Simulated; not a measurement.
# Ti2CO2 MXene bilayer (AB) in a perpendicular field, part 3 of 3

What dipole does a perpendicular field induce in the Ti2CO2 MXene bilayer (AB), and does the gap follow? A positive field points along +c.

Plane-wave DFT, PBE-D4, built-in PAW.

So far, gap along the path (eV): step 3 (single point, field 0) 0.303; step 5 (field -0.03 V/Å) 0.286; step 6 (field 0.15 V/Å) 0.183; step 7 (field 0.25 V/Å) 0.111; step 8 (field -0.25 V/Å) 0.111.

## 10. Field on, atoms free, field 0.1 V/Å

This step: plane-wave DFT, PBE-D4, built-in PAW.

Now the atoms may follow the field. A weak field makes forces of meV/Å to tens of meV/Å, so the force tolerance is set well below the usual one.

The input, input.yaml:

```yaml
crystal:
  lattice:
    - [3.0142208235, 0.0, 0.0]
    - [-1.5071104118, 2.6103918058, 0.0]
    - [0.0, 0.0, 29.8767347251]
  atoms:
    - { symbol: O, position: [0.3333333333, 0.6666666667, 0.3012377384] }
    - { symbol: Ti, position: [0.6666666667, 0.3333333333, 0.3315942075] }
    - { symbol: C, position: [0.0, 0.0, 0.3751750484] }
    - { symbol: Ti, position: [0.3333333333, 0.6666666667, 0.4187455045] }
    - { symbol: O, position: [0.6666666667, 0.3333333333, 0.449042755] }
    - { symbol: O, position: [0.6666666667, 0.3333333333, 0.550957245] }
    - { symbol: Ti, position: [0.0, 0.0, 0.5812544955] }
    - { symbol: C, position: [0.3333333333, 0.6666666667, 0.6248249516] }
    - { symbol: Ti, position: [0.6666666667, 0.3333333333, 0.6684057925] }
    - { symbol: O, position: [0.0, 0.0, 0.6987622616] }
kpoints:
  mp_grid: { grid: [12, 12, 1] }
hamiltonian:
  xc: pbe
  dispersion: d4
scf:
  occupations: { method: fermi_dirac, width: 0.05 }
  convergence: { dr2_threshold: 1.0e-10 }
efield:
  axis: 3
  dipole_correction: true
  ramp_position: 0.97
  ramp_width: 0.06
  amplitude: 0.1
relax:
  f_tol: 0.001
  max_steps: 60
output:
  write_potential: true
  write_density: true
  volumetric_format: npy
```

Command:

```
dft run input.yaml --threads 8 --pin off --max-ram 12288MiB --backend cpu --events-out ev --progress --plain --runs-dir out
```

Numbers of over 12 decimals in the logs are rounded to 6 here.

What it wrote:

```text
[...]
Crystal: 10 atoms, lattice volume = 235.079 Å³
Basis set: ecut = 420 eV, 4467 PW (Γ), exchange–correlation on 48×48×400 points (8 copies of the dense FFT grid, shifted against one another)
Bands: 50, of which v1, the nominal top of the filled ones, is band 40 counted from 1 (39 counted from 0)
Symmetry: 6 space group operations
k-points: 19 of 144 (time reversal used)
[...]
SCF iter   1: F=—  HF=-12797.097994 eV  |F-HF|=—  |Δ(HF+E_count)|=         —  Δρ=1.47e-1  dr2=6.13e1  ethr=3.10e-3  p=0.061 e·Å  D=4.67e-2 V/Å  ΔV_dip=-1.39 eV  dr2_dipole=1.22e-3  V_vac-E_F(+/−)=10.38/9.06 eV  ⟨swp⟩=6.4  Hψ=4148  notcnv=0
[...]
SCF iter  18: F=-12782.704084 eV  HF=-12782.704084 eV  |F-HF|=1.09e-10  |Δ(HF+E_count)|=   1.66e-9  Δρ=2.11e-7  dr2=8.03e-11  ethr=1.00e-12  p=0.053 e·Å  D=4.08e-2 V/Å  ΔV_dip=-1.22 eV  dr2_dipole=1.41e-11  V_vac-E_F(+/−)=6.40/4.91 eV  ⟨swp⟩=8.4  Hψ=5201  notcnv=0
SCF 1 converged in 18 iterations: F = -12782.704084 eV  dr2 = 8.03e-11
[...]
relax step   1: F+E_penalty+E_count = -12782.70408408 eV  Δ(F+E_penalty+E_count) = +0.000e0 eV  max|allowed force component| = 4.907e-2 eV/Å  Δτ_max = 0.0000 Å  (18 SCF iters, accepted)
[...]
SCF iter  11: F=-12782.704183 eV  HF=-12782.704183 eV  |F-HF|=7.82e-11  |Δ(HF+E_count)|=  3.64e-11  Δρ=1.19e-7  dr2=2.45e-11  ethr=1.00e-12  p=0.054 e·Å  D=4.19e-2 V/Å  ΔV_dip=-1.25 eV  dr2_dipole=2.27e-12  V_vac-E_F(+/−)=6.38/4.93 eV  ⟨swp⟩=7.6  Hψ=4863  notcnv=0
SCF 2 converged in 11 iterations: F = -12782.704183 eV  dr2 = 2.45e-11
relax step   2: F+E_penalty+E_count = -12782.70418258 eV  Δ(F+E_penalty+E_count) = -9.850e-5 eV  max|allowed force component| = 1.365e-2 eV/Å  Δτ_max = 0.0013 Å  (11 SCF iters, accepted)
SCF iter   1: F=—  HF=-12782.704343 eV  |F-HF|=—  |Δ(HF+E_count)|=         —  Δρ=5.91e-5  dr2=3.37e-5  ethr=4.64e-7  p=0.054 e·Å  D=4.19e-2 V/Å  ΔV_dip=-1.25 eV  dr2_dipole=1.56e-5  V_vac-E_F(+/−)=6.38/4.93 eV  ⟨swp⟩=1.7  Hψ=1378  notcnv=0  defer=50
[...]
SCF iter  10: F=-12782.704195 eV  HF=-12782.704195 eV  |F-HF|=4.91e-11  |Δ(HF+E_count)|=  1.82e-12  Δρ=1.86e-7  dr2=5.98e-11  ethr=1.00e-12  p=0.055 e·Å  D=4.25e-2 V/Å  ΔV_dip=-1.27 eV  dr2_dipole=4.12e-12  V_vac-E_F(+/−)=6.37/4.94 eV  ⟨swp⟩=6.4  Hψ=5427  notcnv=0
SCF 3 converged in 10 iterations: F = -12782.704195 eV  dr2 = 5.98e-11
relax step   3: F+E_penalty+E_count = -12782.70419461 eV  Δ(F+E_penalty+E_count) = -1.203e-5 eV  max|allowed force component| = 1.595e-3 eV/Å  Δτ_max = 0.0007 Å  (10 SCF iters, accepted)
[...]
relax step   4: F+E_penalty+E_count = -12782.70419524 eV  Δ(F+E_penalty+E_count) = -6.229e-7 eV  max|allowed force component| = 1.451e-3 eV/Å  Δτ_max = 0.0003 Å  (9 SCF iters, accepted)
[...]
relax step   5: F+E_penalty+E_count = -12782.70416633 eV  Δ(F+E_penalty+E_count) = +2.891e-5 eV  max|allowed force component| = 2.578e-2 eV/Å  Δτ_max = 0.0007 Å  (10 SCF iters, rejected (line search))
SCF iter   1: F=—  HF=-12782.704340 eV  |F-HF|=—  |Δ(HF+E_count)|=         —  Δρ=7.01e-5  dr2=5.72e-5  ethr=7.39e-7  p=0.054 e·Å  D=4.16e-2 V/Å  ΔV_dip=-1.24 eV  dr2_dipole=3.65e-5  V_vac-E_F(+/−)=6.39/4.92 eV  ⟨swp⟩=1.1  Hψ=1256  notcnv=0  defer=50
[...]
SCF iter  10: F=-12782.704195 eV  HF=-12782.704195 eV  |F-HF|=2.91e-11  |Δ(HF+E_count)|=  1.33e-10  Δρ=2.19e-7  dr2=8.95e-11  ethr=1.00e-12  p=0.055 e·Å  D=4.25e-2 V/Å  ΔV_dip=-1.27 eV  dr2_dipole=4.76e-12  V_vac-E_F(+/−)=6.38/4.94 eV  ⟨swp⟩=6.3  Hψ=5649  notcnv=0
SCF 6 converged in 10 iterations: F = -12782.704195 eV  dr2 = 8.95e-11
relax step   6: F+E_penalty+E_count = -12782.70419538 eV  Δ(F+E_penalty+E_count) = -1.416e-7 eV  max|allowed force component| = 2.802e-5 eV/Å  Δτ_max = 0.0001 Å  (10 SCF iters, accepted)
[...]
the band table was solved once a step of the walk had ended and its energy, with any forces and stress, was formed, with the checks that follow a solve (4966 applications of the Hamiltonian). They found nothing against the state; the energy, forces and stress were not computed again (output.eigenvalues in the input reference)
[...]
SCF converged after 10 iterations
Free energy (F): -12782.704195 eV
[...]
Internal energy: -12782.702293 eV  (E = F + TS)
E sigma→0 (E₀):  -12782.703244 eV
Entropy (-TS):   -0.001902 eV (-0.190 meV/atom)
Fermi energy:    2.331129 eV
Dipole field:    D = 0.042477 V/Å  (p = 0.055183 e·Å, saw-weighted, corrected)
Work function:   not extracted (applied field tilts the vacuum); planar V_es + V_field profile in the machine report
[...]
--- Forces (eV/Å), atoms counted from 1 ---
  atom   1  O      0.00000000     0.00000000     0.00000380
  atom   2  Ti     0.00000000     0.00000000     0.00001263
  atom   3  C      0.00000000    -0.00000000    -0.00002224
  atom   4  Ti     0.00000000    -0.00000000     0.00002909
  atom   5  O      0.00000000    -0.00000000    -0.00001811
  atom   6  O      0.00000000     0.00000000    -0.00000708
  atom   7  Ti     0.00000000     0.00000000     0.00001804
  atom   8  C      0.00000000    -0.00000000    -0.00000181
  atom   9  Ti     0.00000000    -0.00000000    -0.00000819
  atom  10  O     -0.00000000    -0.00000000     0.00000462
  max |Σ_I F_I| component: 1.08e-5 eV/Å
--- Band table (eV; the first three rows and the last of 19) ---
  k-point 0: bands = [... 36 lower, 2.1651, 2.1651, 2.2359, 2.2359, 2.8228, 2.8228, 2.8888, 2.8888, ... 6 higher]
  k-point 1: bands = [... 36 lower, 1.4168, 1.4846, 1.6929, 1.7618, 3.0175, 3.0857, 3.2823, 3.3504, ... 6 higher]
  k-point 2: bands = [... 36 lower, 1.1225, 1.1388, 1.1905, 1.2710, 2.8652, 2.9410, 3.5267, 3.5926, ... 6 higher]
  k-point 18: bands = [... 36 lower, -0.7815, -0.6958, -0.6140, -0.5089, 3.3417, 3.4040, 3.7656, 3.7709, ... 6 higher]
--- Relaxed structure (6 steps of the walk, 5 accepted, 0 SCFs on fresh bases) ---
  F+E_penalty+E_count = -12782.70419538 eV   max|allowed force component| = 2.802e-5 eV/Å
  atoms:
    - { symbol: O, position: [0.333333, 0.666667, 0.301208] }
    - { symbol: Ti, position: [0.666667, 0.333333, 0.331647] }
    - { symbol: C, position: [-1.7763568395198045e-17, -2.2204460492583913e-17, 0.375180] }
    - { symbol: Ti, position: [0.333333, 0.666667, 0.418771] }
    - { symbol: O, position: [0.666667, 0.333333, 0.449044] }
    - { symbol: O, position: [0.666667, 0.333333, 0.550936] }
    - { symbol: Ti, position: [-1.776356839519804e-17, -2.220446049258391e-17, 0.581261] }
    - { symbol: C, position: [0.333333, 0.666667, 0.624808] }
    - { symbol: Ti, position: [0.666667, 0.333333, 0.668434] }
    - { symbol: O, position: [-1.776356839519804e-17, -2.2204460492583913e-17, 0.698710] }
```

Run time: 36 s. Hardware: 8 threads of Arm Neoverse N1, shared host; peak memory 0.88 GiB; 4.5 min of CPU time.

No atom moved by 0.005 Å in the relaxation.

This step gave:

```yaml
energy_at_zero_smearing: -12782.7032 eV
dipole_along_the_normal: 0.05518 e·Å
```

The relaxation took 6 steps and lowered the energy by 1.1e-4 eV; the largest force on the free atoms ends at 2.8e-5 eV/Å.

The dipole is 0.0552 e·Å, and the gap on the mesh 0.251 eV.

## 11. Relaxing in the field, field -0.1 V/Å

The opposite sign, again from the field-free geometry; the difference of the two cancels what relaxes without a field.

input.yaml: that of step 10 with these lines changed.

```diff
@@ -29,3 +29,3 @@
   ramp_width: 0.06
-  amplitude: 0.1
+  amplitude: -0.1
 relax:
```

What it wrote:

```text
[...]
Crystal: 10 atoms, lattice volume = 235.079 Å³
Basis set: ecut = 420 eV, 4467 PW (Γ), exchange–correlation on 48×48×400 points (8 copies of the dense FFT grid, shifted against one another)
Bands: 50, of which v1, the nominal top of the filled ones, is band 40 counted from 1 (39 counted from 0)
Symmetry: 6 space group operations
k-points: 19 of 144 (time reversal used)
[...]
- { symbol: Ti, position: [0.333333, 0.666667, 0.418739] }
    - { symbol: O, position: [0.666667, 0.333333, 0.449064] }
    - { symbol: O, position: [0.666667, 0.333333, 0.550956] }
    - { symbol: Ti, position: [-1.776356839519804e-17, -2.220446049258391e-17, 0.581229] }
    - { symbol: C, position: [0.333333, 0.666667, 0.624820] }
    - { symbol: Ti, position: [0.666667, 0.333333, 0.668353] }
    - { symbol: O, position: [-1.7763568395198042e-17, -2.2204460492583913e-17, 0.698792] }
[key lines of the parts left out:]
SCF converged after 10 iterations
Free energy (F): -12782.704195 eV
Fermi energy:    2.331129 eV
Dipole field:    D = -0.042477 V/Å  (p = -0.055183 e·Å, saw-weighted, corrected)
```

Elapsed: 35 s, on 8 threads; peak memory 0.89 GiB.

Hardly anything moved in the relaxation; the energy changed by under 0.2 meV an atom.

This step gave:

| Property | Result |
| --- | --- |
| dipole along the normal | -0.05518 e·Å |

The relaxation took 6 steps and lowered the energy by 1.1e-4 eV; the largest force on the free atoms ends at 2.8e-5 eV/Å.

The dipole is -0.0552 e·Å, and the gap on the mesh 0.251 eV.

## 12. Response, atoms relaxed

This step: plane-wave DFT, PBE-D4, built-in PAW; response to a field along the normal, atoms relaxed.

The same analysis on the two relaxed runs holds the ionic part too; their mesh is coarser, so small differences from the held value can come from that.

This step gave:

```
equivalent conductor thickness p/(ε₀AE) : 12.69 Å
```

The dipole of the cell by applied field:

```tsv
applied field (V/Å)	dipole of the cell (e·Å)
-0.1000	-0.0552
0.1000	0.0552
```

Local field over the applied field, running mean. From the potentials at -0.1 and 0.1 V/Å; running mean over 2.5 Å. Table of local field over applied field by z:

```tsv
z (Å)	local field over applied field
4.5	1.000
5.0	0.999
5.5	0.998
6.0	0.992
6.5	0.971
7.0	0.892
7.5	0.770
8.0	0.740
8.5	0.471
9.0	0.181
9.5	0.0393
10.0	0.0359
10.5	-0.0932
11.0	-0.0390
11.5	0.0303
12.0	0.0437
12.5	0.0258
13.0	0.0129
13.5	0.0890
14.0	0.194
14.5	0.250
15.0	0.228
15.5	0.249
16.0	0.165
16.5	0.0662
17.0	0.0120
17.5	0.0296
18.0	0.0456
18.5	0.0224
19.0	-0.0738
19.5	-0.0688
20.0	0.0540
20.5	0.0438
21.0	0.244
21.5	0.563
22.0	0.762
22.5	0.784
23.0	0.927
23.5	0.979
24.0	0.994
24.5	0.998
25.0	1.000
25.5	1.000
```

Electrons, planar mean, per unit field. The induced electron density by z:

```tsv
z (Å)	induced electron density (e/Å³ per V/Å)
5.0	2.0e-6
5.5	6.6e-6
6.0	3.0e-5
6.5	1.1e-4
7.0	3.7e-4
7.5	0.00130
8.0	0.00472
8.5	0.0172
9.0	-0.00343
9.5	-0.0404
10.0	0.00637
10.5	0.0213
11.0	0.00296
11.5	-9.0e-4
12.0	-0.0104
12.5	2.9e-4
13.0	0.0143
13.5	-5.4e-4
14.0	-0.00377
14.5	-0.00105
15.0	1.3e-4
15.5	0.00150
16.0	0.00461
16.5	-0.00281
17.0	-0.0134
17.5	0.00455
18.0	0.00783
18.5	-2.4e-4
19.0	-0.00442
19.5	-0.0261
20.0	0.00648
20.5	0.0404
21.0	-0.00761
21.5	-0.0128
22.0	-0.00340
22.5	-9.6e-4
23.0	-2.8e-4
23.5	-7.6e-5
24.0	-2.0e-5
24.5	-6.8e-6
25.0	-1.1e-6
```

The induced dipole is that of a conductor 12.69 Å thick.

## 13. Varying the input

This step: plane-wave DFT, PBE-D4, built-in PAW.

A run with a changed input: it repeats the earlier run at 0.03 V/Å with efield.dipole_correction from true to false.

input.yaml: that of step 11 with these lines changed.

```diff
@@ -17,3 +17,6 @@
 kpoints:
-  mp_grid: { grid: [12, 12, 1] }
+  mp_grid: { grid: [18, 18, 1] }
+  band_path:
+    path: [[0, 0, 0], [0.5, 0, 0], [0.33333333, 0.33333333, 0], [0, 0, 0]]
+    npoints: 16
 hamiltonian:
@@ -26,9 +29,6 @@
   axis: 3
-  dipole_correction: true
+  dipole_correction: false
   ramp_position: 0.97
   ramp_width: 0.06
-  amplitude: -0.1
-relax:
-  f_tol: 0.001
-  max_steps: 60
+  amplitude: 0.03
 output:
```

What it wrote:

```text
[...]
Crystal: 10 atoms, lattice volume = 235.079 Å³
Basis set: ecut = 420 eV, 4467 PW (Γ)
Bands: 50, of which v1, the nominal top of the filled ones, is band 40 counted from 1 (39 counted from 0)
Symmetry: 6 space group operations
k-points: 37 of 324 (time reversal used)
[...]
SCF iter   1: F=—  HF=-12782.719083 eV  |F-HF|=—  |Δ(HF+E_count)|=         —  Δρ=4.40e-3  dr2=9.48e-2  ethr=1.77e-3  p=0.000 e·Å  V_vac-E_F(+/−)=5.61/4.79 eV  ⟨swp⟩=6.3  Hψ=8053  notcnv=0
[...]
SCF iter  17: F=-12782.703157 eV  HF=-12782.703157 eV  |F-HF|=1.00e-10  |Δ(HF+E_count)|=  1.55e-10  Δρ=1.17e-7  dr2=5.97e-11  ethr=1.00e-12  p=0.026 e·Å  V_vac-E_F(+/−)=6.05/5.27 eV  ⟨swp⟩=9.2  Hψ=4839  notcnv=0
SCF 1 converged in 17 iterations: F = -12782.703157 eV  dr2 = 5.97e-11
[...]
SCF converged after 17 iterations
Free energy (F): -12782.703157 eV
[...]
Internal energy: -12782.702037 eV  (E = F + TS)
E sigma→0 (E₀):  -12782.702597 eV
Entropy (-TS):   -0.001121 eV (-0.112 meV/atom)
Fermi energy:    2.317539 eV
Dipole field:    D = 0.019830 V/Å  (p = 0.025762 e·Å, saw-weighted)
Work function:   not extracted (applied field tilts the vacuum); planar V_es + V_field profile in the machine report
[...]
--- Band table (eV; the first three rows and the last of 37) ---
  k-point 0: bands = [... 36 lower, 2.1752, 2.1752, 2.2273, 2.2273, 2.8313, 2.8313, 2.8825, 2.8825, ... 6 higher]
  k-point 1: bands = [... 36 lower, 1.7667, 1.8185, 1.9082, 1.9599, 3.0018, 3.0531, 3.0999, 3.1512, ... 6 higher]
  k-point 2: bands = [... 36 lower, 1.1611, 1.3404, 1.4982, 1.5496, 2.9849, 3.0391, 3.4329, 3.4845, ... 6 higher]
  k-point 36: bands = [... 36 lower, -0.7799, -0.6838, -0.6249, -0.5095, 3.3481, 3.3994, 3.7748, 3.7766, ... 6 higher]
```

It took 25 s on 8 threads; peak memory 1.1 GiB; 3.3 min of CPU time.

```tsv
quantity	this run	earlier run	difference
dipole along the normal (e·Å)	0.02576	0.01549	0.010
gap along the path (eV)	0.2694	0.2864	-0.017
smallest direct gap along the path (eV)	0.6040	0.6237	-0.020
```

With the dipole correction off, the periodic images add a field of their own to the typed one.

What moves beyond 0.01 in its unit (for the dipole 0.5 % and 5e-5 e·Å): dipole along the normal (+0.0103 e·Å), smallest direct gap along the path (-0.0197 eV) and gap along the path (-0.017 eV).

These numbers are not those of the isolated slab.

## 14. The same run with other settings: basis.xc_grid = 3 and scf.algorithm = "density_mixing"

Another changed input: it repeats the earlier run at 0.03 V/Å with basis.xc_grid to 3 and scf.algorithm to density_mixing.

input.yaml: that of step 13 with these lines changed.

```diff
@@ -27,5 +27,6 @@
   convergence: { dr2_threshold: 1.0e-10 }
+  algorithm: density_mixing
 efield:
   axis: 3
-  dipole_correction: false
+  dipole_correction: true
   ramp_position: 0.97
@@ -37 +38,3 @@
   volumetric_format: npy
+basis:
+  xc_grid: 3
```

What it wrote:

```text
[...]
Crystal: 10 atoms, lattice volume = 235.079 Å³
Basis set: ecut = 420 eV, 4467 PW (Γ), exchange–correlation on 72×72×600 points (27 copies of the dense FFT grid, shifted against one another)
Bands: 50, of which v1, the nominal top of the filled ones, is band 40 counted from 1 (39 counted from 0)
Symmetry: 6 space group operations
k-points: 37 of 324 (time reversal used)
[...]
SCF iter   1: F=—  HF=-12797.094987 eV  |F-HF|=—  |Δ(HF+E_count)|=         —  Δρ=1.47e-1  dr2=6.13e1  ethr=3.10e-3  p=0.018 e·Å  D=1.40e-2 V/Å  ΔV_dip=-0.42 eV  dr2_dipole=1.16e-4  V_vac-E_F(+/−)=9.93/9.52 eV  ⟨swp⟩=6.4  Hψ=8042  notcnv=0  defer=2
[...]
SCF iter  20: F=-12782.702923 eV  HF=-12782.702923 eV  |F-HF|=9.09e-12  |Δ(HF+E_count)|=  1.04e-10  Δρ=1.33e-7  dr2=5.64e-11  ethr=1.00e-12  p=0.015 e·Å  D=1.19e-2 V/Å  ΔV_dip=-0.36 eV  dr2_dipole=4.02e-12  V_vac-E_F(+/−)=5.90/5.43 eV  ⟨swp⟩=10.9  Hψ=6875  notcnv=0
SCF 1 converged in 20 iterations: F = -12782.702923 eV  dr2 = 5.64e-11
[...]
SCF converged after 20 iterations
Free energy (F): -12782.702923 eV
[...]
Internal energy: -12782.701844 eV  (E = F + TS)
E sigma→0 (E₀):  -12782.702384 eV
Entropy (-TS):   -0.001079 eV (-0.108 meV/atom)
Fermi energy:    2.317995 eV
Dipole field:    D = 0.011926 V/Å  (p = 0.015494 e·Å, saw-weighted, corrected)
Work function:   not extracted (applied field tilts the vacuum); planar V_es + V_field profile in the machine report
[...]
--- Band table (eV; the first three rows and the last of 37) ---
  k-point 0: bands = [... 36 lower, 2.1849, 2.1849, 2.2176, 2.2176, 2.8413, 2.8413, 2.8724, 2.8724, ... 6 higher]
  k-point 1: bands = [... 36 lower, 1.7764, 1.8087, 1.9180, 1.9501, 3.0118, 3.0430, 3.1098, 3.1412, ... 6 higher]
  k-point 2: bands = [... 36 lower, 1.1632, 1.3379, 1.5080, 1.5397, 2.9942, 3.0297, 3.4429, 3.4744, ... 6 higher]
  k-point 36: bands = [... 36 lower, -0.7788, -0.6723, -0.6365, -0.5108, 3.3581, 3.3893, 3.7838, 3.7878, ... 6 higher]
```

Elapsed: 29 s, on 8 threads; peak memory 1.2 GiB.

Numbers from this step:

```yaml
energy_at_zero_smearing: -12782.7024 eV
dipole_along_the_normal: 0.01549 e·Å
gap_along_the_path: 0.2864 eV
smallest_direct_gap_along_the_path: 0.6237 eV
gap_the_smaller_of_path_and_mesh: 0.2864 eV
```

Electronic bands along the path, in eV, zero at the Fermi level of the run, which the smearing sets inside the gap:

```tsv
point	band 37	band 38	band 39	band 40	band 41	band 42	band 43	band 44
Γ	-0.13	-0.13	-0.10	-0.10	0.52	0.52	0.55	0.55
halfway	-1.56	-1.54	-1.53	-1.48	0.46	0.51	1.35	1.38
M	-2.03	-1.97	-1.67	-1.63	0.19	0.24	1.47	1.50
halfway	-2.63	-2.56	-2.32	-2.26	0.75	0.78	1.48	1.51
K	-3.10	-2.99	-2.95	-2.83	1.04	1.07	1.47	1.47
halfway	-2.28	-2.25	-1.71	-1.66	0.66	0.69	1.52	1.57
Γ	-0.13	-0.13	-0.10	-0.10	0.52	0.52	0.55	0.55
```

```tsv
quantity	this run	earlier run	difference
dipole along the normal (e·Å)	0.01549	0.01549	-1.1e-7
gap along the path (eV)	0.2864	0.2864	-6.0e-6
smallest direct gap along the path (eV)	0.6237	0.6237	1.0e-5
```

Nothing in the table moves by 0.01 in its unit (for the dipole 0.5 % and 5e-5 e·Å).

## 15. What came out

* gap without field: 0.303 eV
* ionisation energy, upper face: 5.79 eV
* electron affinity, upper face: 5.49 eV
* equivalent conductor thickness, atoms held: 11.9 Å
* equivalent conductor thickness, atoms relaxed: 12.7 Å

What this shows: The induced dipole equals that of a perfect conductor 11.88 Å thick, while the outer atoms lie 11.88 Å apart; an out-of-plane ε follows only once a thickness t is chosen, by 1 − 1/ε = 11.88 Å / t. The gap goes from 0.30 eV to 0.11 eV at -0.25 V/Å. Letting the atoms follow the field adds 0.81 Å to the equivalent conductor thickness: the ionic part of the response. With the field reversed the gap is 0.11 eV at 0.25 V/Å. Semilocal functionals give gaps that are too small, and excitons are not included. The MXene's terminations sit over the metal atoms of its far layer; the site over carbon or nitrogen, which some compounds prefer, was not run.

[Logs are printed without paths, hosts, clocks, repeated set-up lines and the standing remarks that a program may print on its own settings, such as how far it seeks lower states.]

[Hosts, paths, dates, database ids (printed as entryN), source tags and the programs' standing remarks are cut or masked in the printed files.]

[Maps of the electrostatic potential energy from the program leave out the sawtooth potential of an applied field or a dipole correction, so their vacuum need not be flat; planar profiles and work functions include it.]
